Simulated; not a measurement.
# HfS2/HfS2 (1T bilayer): band gap by G0W0 on PBEsol, part 2 of 2

Aim: the quasiparticle gap of HfS2/HfS2 (1T bilayer), starting from PBEsol.

PBEsol, then G0W0 on it, plane waves, PAW. Known limits of the many-body steps: finite bands, screening cutoff and k mesh; no spin-orbit coupling in G0W0.

So far. Step 3 (Bands along the symmetry lines): Over mesh and path the gap is 0.867 eV, from k = Γ to k = (0.500, 0.000, 0.000). The least direct gap found is 1.738 eV, at k = (0.250, 0.000, 0.000). The program's warnings for this run: xc potential rough in thin density.

## Step 4: One-shot GW

G0W0 replaces the xc potential by a self-energy built once from the orbitals of the start. Levels are corrected in the window of bands that the input names, at points of the mesh.

This step: G0W0 on PBEsol, plane waves, PAW; PAW set soft_1.

File input.yaml:

```yaml
crystal:
  lattice:
    - [3.5688678233, 0.0, 0.0]
    - [-1.7844339116, 3.0907301977, 0.0]
    - [0.0, 0.0, 41.2]
  atoms:
    - { symbol: Hf, position: [0.0, 0.0, 0.4258347697] }
    - { symbol: S, position: [0.3333333333, 0.6666666667, 0.4609932661] }
    - { symbol: S, position: [0.6666666667, 0.3333333333, 0.3905343352] }
    - { symbol: Hf, position: [0.6666666667, 0.3333333333, 0.5741652303] }
    - { symbol: S, position: [0.0, 0.0, 0.6094656648] }
    - { symbol: S, position: [0.3333333333, 0.6666666667, 0.5390067339] }
  periodic: [true, true, false]
kpoints:
  mp_grid: { grid: [6, 6, 1] }
hamiltonian:
  xc: pbesol
  pseudopotentials: { kind: paw, paw: { folder: soft_1 }, xc_functional: pbe }
scf:
  occupations: { method: fixed }
  convergence: { dr2_threshold: 1.0e-10 }
gw:
  n_empty_bands: 670
  ecut_chi: 75.0
  qp_bands: [v2, c2]
  qp_kpoints: band_edges
  screening: { model: contour_deformation }
```

Launch:

```console
$ dft run input.yaml --threads 8 --pin off --max-ram 17510MiB --backend cpu --events-out ev --progress --plain --runs-dir out
```

Numbers of over 12 decimals in the logs are rounded to 6 here.

Log:

```text
[...]
Crystal: 6 atoms, lattice volume = 454.453 Å³
Basis set: ecut = 420 eV, 8759 PW (Γ)
Bands: 46, of which v1, the nominal top of the filled ones, is band 38 counted from 1 (37 counted from 0)
Symmetry: 12 space group operations
[...]
k-points: 7 of 36
[...]
SCF iter   1: F=—  HF=-34748.138912 eV  |F-HF|=—  |Δ(HF+E_count)|=         —  Δρ=2.67e-2  dr2=4.84e0  ethr=3.10e-3  ⟨swp⟩=6.9  Hψ=1573  notcnv=0  defer=38
[...]
SCF iter  14: F=-34746.569323 eV  HF=-34746.569323 eV  |F-HF|=2.84e-10  |Δ(HF+E_count)|=  1.46e-11  Δρ=4.32e-8  dr2=2.12e-11  ethr=1.00e-12  ⟨swp⟩=24.1  Hψ=2123  notcnv=0
SCF 1 converged in 14 iterations: F = -34746.569323 eV  dr2 = 2.12e-11
[...]
G₀W₀ screening: q 1/7
[... further progress lines ...]
SCF converged after 14 iterations
Free energy (F): -34746.569323 eV
[...]
Internal energy: -34746.569323 eV  (E = F + TS)
E sigma→0 (E₀):  -34746.569323 eV
Fermi energy:    -6.220928 eV
[...]
--- Band table (eV; the first three rows and the last of 7) ---
  k-point 0: bands = [... 34 lower, -6.3153, -6.3153, -6.2209, -6.2209, -4.3148, -4.3148, -4.3123, -4.3123, ... 4 higher]
  k-point 1: bands = [... 34 lower, -7.2363, -6.9464, -6.8672, -6.4658, -4.5114, -4.4440, -3.4940, -3.4618, ... 4 higher]
  k-point 2: bands = [... 34 lower, -7.5553, -7.4023, -7.3200, -6.9932, -5.1391, -4.9364, -2.5292, -2.4900, ... 4 higher]
  k-point 6: bands = [... 34 lower, -8.3002, -8.2134, -8.2134, -7.7333, -3.5041, -3.5041, -2.8703, -2.7033, ... 4 higher]
--- G₀W₀: contour deformation, 7 samples at zero and on the imaginary axis and 1 off it, 36 q-points, 670 empty bands' worth ---
  eigenvalues of the whole cell's RPA ε∞ on this k-mesh (on a slab, of 1 + 4πα/V) = 1.2333, 4.4886, 4.4886; static W/v taken at q = 0 is 0.393133
  bands read: the sum over 708 bands ends inside a degenerate multiplet in 1 slot, whose members it reads at an even weight; the widest, k=6: bands 708 to 709 (counted from 1) at 1/2 each
  gw.qp_kpoints: band_edges: 5 of 7 stored k-points solved, in 1 pass; an edge of the gap read off the rows below is read off those points alone
    valence top: of the k-points left out ik 5 came nearest to being solved in a further pass, in band 38 (counted from 1, as in the quasiparticle table): it holds the edge there only if its correction is more favourable than any solved in that band by at least 1.146 eV; those differ by 0.084 eV
    conduction bottom: of the k-points left out ik 5 came nearest to being solved in a further pass, in band 39 (counted from 1, as in the quasiparticle table): it holds the edge there only if its correction is more favourable than any solved in that band by at least 1.015 eV; those differ by 0.152 eV
    ik  band        ε_KS         Σx   Σc(E_QP)       V_xc       Z   E_QP_lin       E_QP  E_QP is
     0    37     -6.2209   -18.7168     1.8003   -16.5071  0.7307    -6.6351    -6.6303  root
     0    38     -6.2209   -18.7168     1.8003   -16.5071  0.7307    -6.6351    -6.6303  root
     0    39     -4.3148   -10.8768    -4.5152   -16.1446  0.7344    -3.5409    -3.5621  root
     0    40     -4.3148   -10.8768    -4.5152   -16.1446  0.7344    -3.5409    -3.5621  root
     1    37     -6.8672   -18.1717     1.7550   -16.0209  0.7261    -7.2681    -7.2630  root
     1    38     -6.4658   -18.0965     1.9601   -15.7106  0.7236    -6.8973    -6.8916  root
     1    39     -4.5114   -10.5613    -4.2311   -15.4761  0.7362    -3.8111    -3.8276  root
     1    40     -4.4440   -10.5919    -4.2744   -15.5580  0.7352    -3.7351    -3.7522  root
     2    37     -7.3200   -18.4626     2.1471   -15.8539  0.7200    -7.7889    -7.7815  root
     2    38     -6.9932   -18.0558     2.0763   -15.5618  0.7159    -7.4172    -7.4108  root
     2    39     -5.1391   -10.1257    -3.8996   -14.6498  0.7424    -4.5025    -4.5145  root
     2    40     -4.9364   -10.4551    -3.8995   -14.9868  0.7380    -4.2909    -4.3042  root
     3    37     -7.3640   -18.0384     2.2413   -15.3435  0.7111    -7.8261    -7.8175  root
     3    38     -7.3072   -18.7274     2.3094   -15.9250  0.7198    -7.8087    -7.8002  root
     3    39     -5.3543   -10.2858    -3.7099   -14.5961  0.7421    -4.7433    -4.7539  root
     3    40     -5.1029   -10.7337    -3.6943   -15.0377  0.7370    -4.4814    -4.4933  root
     4    37     -7.2196   -18.2430     2.3589   -15.4064  0.7097    -7.7062    -7.6972  root
     4    38     -6.6529   -18.3220     2.0585   -15.8443  0.7199    -7.0777    -7.0720  root
     4    39     -4.0819   -10.4857    -4.5157   -15.6903  0.7280    -3.3751    -3.3929  root
     4    40     -3.9083   -10.5981    -4.5744   -15.8684  0.7245    -3.1929    -3.2125  root
```

Elapsed: 5.7 min, on 8 threads of Arm Neoverse V1, shared host; peak memory 9 GiB; 43 min of CPU time.

This step gave:

| Item | Value |
| --- | --- |
| bands summed | 708 |
| plane waves in the screening matrix | 713 |
| q-points in the mesh | 36 |
| G0W0 gap over the corrected points | 1.876 eV |
| k of the valence top | 0, 0, 0 |
| k of the conduction bottom | 0, -0.5, 0 |
| starting gap on the mesh | 0.8666 eV |
| Z at the valence top | 0.7307 |
| Z at the conduction bottom | 0.7421 |
| least direct G0W0 gap over the corrected points | 2.896 eV |

Over 5 of 7 irreducible mesh points the G0W0 gap is 1.876 eV, from k = Γ to k = (0.000, -0.500, 0.000). The PBEsol gap of this run on the mesh is 0.867 eV. The two states that bound the G0W0 gap lie that far apart at the start, so the correction of the gap is 1.876 − 0.867 = +1.009 eV.

Labels follow the order of the start: v1 is the top filled band, c1 the lowest empty one; levels that stay degenerate share a row, the window can cut a multiplet, doubted levels are not marked in this list, bands outside the window were not corrected, and the list may be a part of the corrected levels. The levels before and after the correction (eV, zero at the valence-band top of each column):

```csv
,conduction bottom,valence top
Kohn-Sham,0.87,0.00
G0W0,1.88,0.00
```

```csv
,level,occupation,energy (eV)
Kohn-Sham,Γ v2-v1,2,0.000
Kohn-Sham,Γ c1-c2,0,1.906
Kohn-Sham,(0 -0.5 0) v2,2,-1.143
Kohn-Sham,(0 -0.5 0) v1,2,-1.086
Kohn-Sham,(0 -0.5 0) c1,0,0.867
Kohn-Sham,(0 -0.5 0) c2,0,1.118
G0W0,Γ v2-v1,2,0.000
G0W0,Γ c1-c2,0,3.068
G0W0,(0 -0.5 0) v2,2,-1.187
G0W0,(0 -0.5 0) v1,2,-1.170
G0W0,(0 -0.5 0) c1,0,1.876
G0W0,(0 -0.5 0) c2,0,2.137
```

The parts of the quasiparticle energy for the two states that bound the G0W0 gap, in eV on the run's own scale (QP = start + Σx + Σc − Vxc, with Σc at the quasiparticle energy):

```csv
edge,k,band,start,Σx,Σc,Vxc,Z,QP
valence top,Γ,37,−6.221,−18.717,1.800,−16.507,0.731,−6.630
conduction bottom,"(0.000, -0.500, 0.000)",39,−5.354,−10.286,−3.710,−14.596,0.742,−4.754
```

## Step 5: Spin-orbit coupling

This run has two-component orbitals with spin-orbit coupling.

This step: DFT, PBEsol with spin-orbit coupling, plane waves, PAW; PAW set soft_1.

Changes to input.yaml since step 4:

```diff
@@ -15,13 +15,21 @@
   mp_grid: { grid: [6, 6, 1] }
+  band_path:
+    path:
+      - [0.0, 0.0, 0.0]
+      - [0.5, 0.0, 0.0]
+      - [0.3333333333, 0.3333333333, 0.0]
+      - [0.25, 0.0, 0.0]
+    npoints: 1
 hamiltonian:
   xc: pbesol
-  pseudopotentials: { kind: paw, paw: { folder: soft_1 }, xc_functional: pbe }
+  pseudopotentials: { kind: paw_fr, paw: { folder: soft_1 }, xc_functional: pbe }
 scf:
-  occupations: { method: fixed }
-  convergence: { dr2_threshold: 1.0e-10 }
-gw:
-  n_empty_bands: 670
-  ecut_chi: 75.0
-  qp_bands: [v2, c2]
-  qp_kpoints: band_edges
-  screening: { model: contour_deformation }
+  occupations: { method: fermi_dirac, width: 0.02 }
+  n_extra_bands: 12
+magnetization:
+  noncollinear: true
+  spin_orbit: true
+output:
+  eigenvalues: true
+  forces: true
+  stress: true
```

Log:

```text
[...]
non-collinear run that drives no moment, with spin-orbit: no starting moment large enough to seed its density (crystal.atoms[].spin), no starting occupations that ask for one, no magnetisation constraint and no magnetic field, so the semilocal B_xc is pinned to zero
Crystal: 6 atoms, lattice volume = 454.453 Å³
Basis set: ecut = 420 eV, 8759 PW (Γ), exchange–correlation on 48×48×576 points (8 copies of the dense FFT grid, shifted against one another)
Bands: 88, of which v1, the nominal top of the filled ones, is band 76 counted from 1 (75 counted from 0)
Symmetry: 12 space group operations + 12 with time reversal
[...]
k-points: 7 of 36
Projection manifold: j_resolved (fully-relativistic pseudo-atomic orbitals)
[...]
SCF iter   1: F=—  HF=-34784.600355 eV  |F-HF|=—  |Δ(HF+E_count)|=         —  Δρ=2.67e-2  dr2=4.80e0  dr2_m=0.00e0 (ungated)  ethr=3.10e-3  |M|=0.00e0 ∫|m|=0.00e0 μB  |m|>n=0.0e0 m-floor=0.0e0 τ_xc=0.0e0  β_m=0.30  ⟨swp⟩=12.1  Hψ=2142  notcnv=0
[...]
spin=Noncollinear: Resta preconditioning applied to the charge; magnetization (m_x, m_y, m_z) channels mix plain (no charge-response kernel on spin).
SCF iter   2: F=—  HF=-34783.448829 eV  |F-HF|=—  |Δ(HF+E_count)|=    1.15e0  Δρ=1.55e-2  dr2=1.42e0  dr2_m=0.00e0 (ungated)  ethr=3.10e-3  |M|=0.00e0 ∫|m|=0.00e0 μB  |m|>n=0.0e0 m-floor=0.0e0 τ_xc=0.0e0  β_m=0.46  ⟨swp⟩=3.9  Hψ=623  notcnv=0  defer=48
[...]
SCF iter  11: F=-34783.053677 eV  HF=-34783.053677 eV  |F-HF|=1.71e-8  |Δ(HF+E_count)|=   6.40e-8  Δρ=1.84e-6  dr2=3.55e-8  dr2_m=0.00e0 (ungated)  ethr=1.32e-10  |M|=0.00e0 ∫|m|=0.00e0 μB  |m|>n=0.0e0 m-floor=0.0e0 τ_xc=0.0e0  ⟨swp⟩=22.0  Hψ=2266  notcnv=0
SCF 1 converged in 11 iterations: F = -34783.053677 eV  dr2 = 3.55e-8
[...]
SCF converged after 11 iterations
Magnetization: |M| = 0.0000 μB,  M = (+0.0000, +0.0000, +0.0000) μB
Absolute magnetization: 0.0000 μB (∫|m|)
  site 0: m = (+0.0000, +0.0000, +0.0000) μB, |m| = 0.0000 μB  (R = 1.04 Å)
  site 1: m = (+0.0000, +0.0000, +0.0000) μB, |m| = 0.0000 μB  (R = 1.04 Å)
  site 2: m = (+0.0000, +0.0000, +0.0000) μB, |m| = 0.0000 μB  (R = 1.04 Å)
  site 3: m = (+0.0000, +0.0000, +0.0000) μB, |m| = 0.0000 μB  (R = 1.04 Å)
  site 4: m = (+0.0000, +0.0000, +0.0000) μB, |m| = 0.0000 μB  (R = 1.04 Å)
  site 5: m = (+0.0000, +0.0000, +0.0000) μB, |m| = 0.0000 μB  (R = 1.04 Å)
Free energy (F): -34783.053677 eV
[...]
Internal energy: -34783.053677 eV  (E = F + TS)
E sigma→0 (E₀):  -34783.053677 eV
Fermi energy:    -5.760446 eV
[...]
--- Forces (eV/Å), atoms counted from 1 ---
  atom   1  Hf     0.00000000    -0.00000000    -0.07263545
  atom   2  S      0.00000000    -0.00000000    -0.04644977
  atom   3  S     -0.00000000     0.00000000    -0.04094135
  atom   4  Hf    -0.00000000     0.00000000     0.07263545
  atom   5  S      0.00000000    -0.00000000     0.04094135
  atom   6  S     -0.00000000     0.00000000     0.04644977
  max |Σ_I F_I| component: 1.39e-17 eV/Å
--- 2D stress c σ (N/m, compression-positive) ---
        1.956498       0.000000       0.000000
        0.000000       1.956498       0.000000
        0.000000       0.000000       0.000000
  P = ½ c Tr σ = 1.9565 N/m
--- Band table (eV; the first three rows and the last of 7) ---
  k-point 0: bands = [... 72 lower, -6.2475, -6.2475, -6.1515, -6.1515, -4.3492, -4.3492, -4.3233, -4.3233, ... 8 higher]
  k-point 1: bands = [... 72 lower, -6.8525, -6.8525, -6.4581, -6.4581, -4.5084, -4.5084, -4.4414, -4.4414, ... 8 higher]
  k-point 2: bands = [... 72 lower, -7.2948, -7.2948, -6.9779, -6.9779, -5.1318, -5.1318, -4.9309, -4.9309, ... 8 higher]
  k-point 6: bands = [... 72 lower, -8.1775, -8.1775, -7.7286, -7.7286, -3.5092, -3.5092, -3.5084, -3.5084, ... 8 higher]
```

Wall time 26 s (8 threads); peak memory 3.2 GiB.

This step gave:

```yaml
gap: 0.8039 eV
valence_top_at: Γ
conduction_bottom_at: M
least_direct_gap: 1.739 eV
cell_height: 41.2 Å
thickness_between_outer_atoms: 9.020 Å
ionisation_potential_top_face: 6.151 eV
electron_affinity_top_face: 5.348 eV
```

Over mesh and listed points the gap is 0.804 eV, from k = Γ to k = (0.500, 0.000, 0.000). The least direct gap found is 1.739 eV, at k = (0.250, 0.000, 0.000). PBEsol+SOC against PBEsol: 0.804 − 0.867 = −0.063 eV, with the same mesh, set of files (read in its fully relativistic form for the spin-orbit run) and cutoff, and both edges at the same k points. The spin-orbit run sees mesh and listed points alone, so its gap is an upper bound: the coupling can move an edge off these points, and the change over the zone, its sign included where it is small, is not known.

## Step 6: Side by side

Each gap is the least one over the points named; times are wall times on shared hosts, not benchmarks. A G0W0 time includes the run's own self-consistent start. Runs with listed points see these and the mesh alone, so an edge that moves elsewhere is missed. Rows marked * are further runs, not shown as steps, whose inputs differ from the G0W0 step on the same start in the columns given; solver thresholds can differ too. Symmetry makes (0.500, 0.000, 0.000) and (0.000, -0.500, 0.000) one point.

```csv
level,mesh,"files, cutoff","bands summed, screening",points,gap (eV),valence top,conduction bottom,least direct gap (eV),time
PBEsol,6×6×1,"soft_1 PAW, 420 eV",-,mesh and path,0.867,Γ,"(0.500, 0.000, 0.000)",1.738,5 s
PBEsol+SOC,6×6×1,"soft_1 PAW, 420 eV",-,mesh and listed points,0.804,Γ,"(0.500, 0.000, 0.000)",1.739,26 s
G0W0@PBEsol*,6×6×1,"soft_1 PAW, 420 eV","308, 41 eV",5 of 7 irreducible mesh points,1.795,Γ,"(0.000, -0.500, 0.000)",2.855,70 s
G0W0@PBEsol,6×6×1,"soft_1 PAW, 420 eV","708, 75 eV",5 of 7 irreducible mesh points,1.876,Γ,"(0.000, -0.500, 0.000)",2.896,5.7 min
```

## Step 7: Results

| Quantity | Value |
| --- | --- |
| PBEsol gap over mesh and path | 0.867 eV, from k = Γ to k = (0.500, 0.000, 0.000) |
| G0W0@PBEsol gap over 5 of 7 irreducible mesh points | 1.876 eV, from k = Γ to k = (0.000, -0.500, 0.000) |
| PBEsol+SOC gap over mesh and listed points | 0.804 eV |
| GW settings | 6×6×1 mesh, 670 empty bands, screening to 75 eV, PAW set soft_1 files |
| known limits | finite bands, screening cutoff and k mesh; no spin-orbit coupling in G0W0 |

Over 5 of 7 irreducible mesh points the G0W0 gap is 1.876 eV, from k = Γ to k = (0.000, -0.500, 0.000). The PBEsol gap of this run on the mesh is 0.867 eV. The two states that bound the G0W0 gap lie that far apart at the start, so the correction of the gap is 1.876 − 0.867 = +1.009 eV. The valence state moves by −6.630 − (−6.221) = −0.409 eV and the conduction state by −4.754 − (−5.354) = +0.600 eV, on the run's own scale; with 308 bands the edge states move by −0.109 and +0.819 eV, so the split between the edges depends on the bands and cutoff. Both edges that PBEsol shows over mesh and path lie at k points where levels were corrected. Levels at other points were not corrected, so a lower G0W0 gap elsewhere in the zone is not ruled out. From 308 bands and 41 eV to 708 bands and 75 eV the gap moves by 1.876 − 1.795 = +0.081 eV; bands and screening cutoff rise together, so their parts are not told apart. Two runs can't test a law of convergence, so the limit is not known. PBEsol+SOC against PBEsol: 0.804 − 0.867 = −0.063 eV, with the same mesh, set of files (read in its fully relativistic form for the spin-orbit run) and cutoff, and both edges at the same k points. The spin-orbit run sees mesh and listed points alone, so its gap is an upper bound: the coupling can move an edge off these points, and the change over the zone, its sign included where it is small, is not known. What spin-orbit coupling does to the G0W0 levels was not computed, so no sum with the G0W0 gap is formed. The G0W0 runs are scalar-relativistic. No pair of G0W0 runs that differ in the mesh alone is shown (6×6×1 is a supercell whose nearest images lie 21 Å apart), so the error from the mesh is not known here. G0W0 is shown with one set of atomic data (soft_1 PAW), so the error from the files is not known here.

[Paths, hosts, dates, memory and timing lines, banners, echoed tables and standing remarks are left out of the program output.]

[Logs are printed without paths, hosts, clocks, repeated set-up lines and the standing remarks that a program may print on its own settings, such as how far it seeks lower states.]

[Runs of the session that timed out or met a known fault of the program may be left out.]

[Cells called generated may have been cut or substituted from an entry of the Crystallography Open Database or the Materials Project.]

[Hosts, paths, dates, database ids (printed as entryN), source tags and the programs' standing remarks are cut or masked in the printed files.]
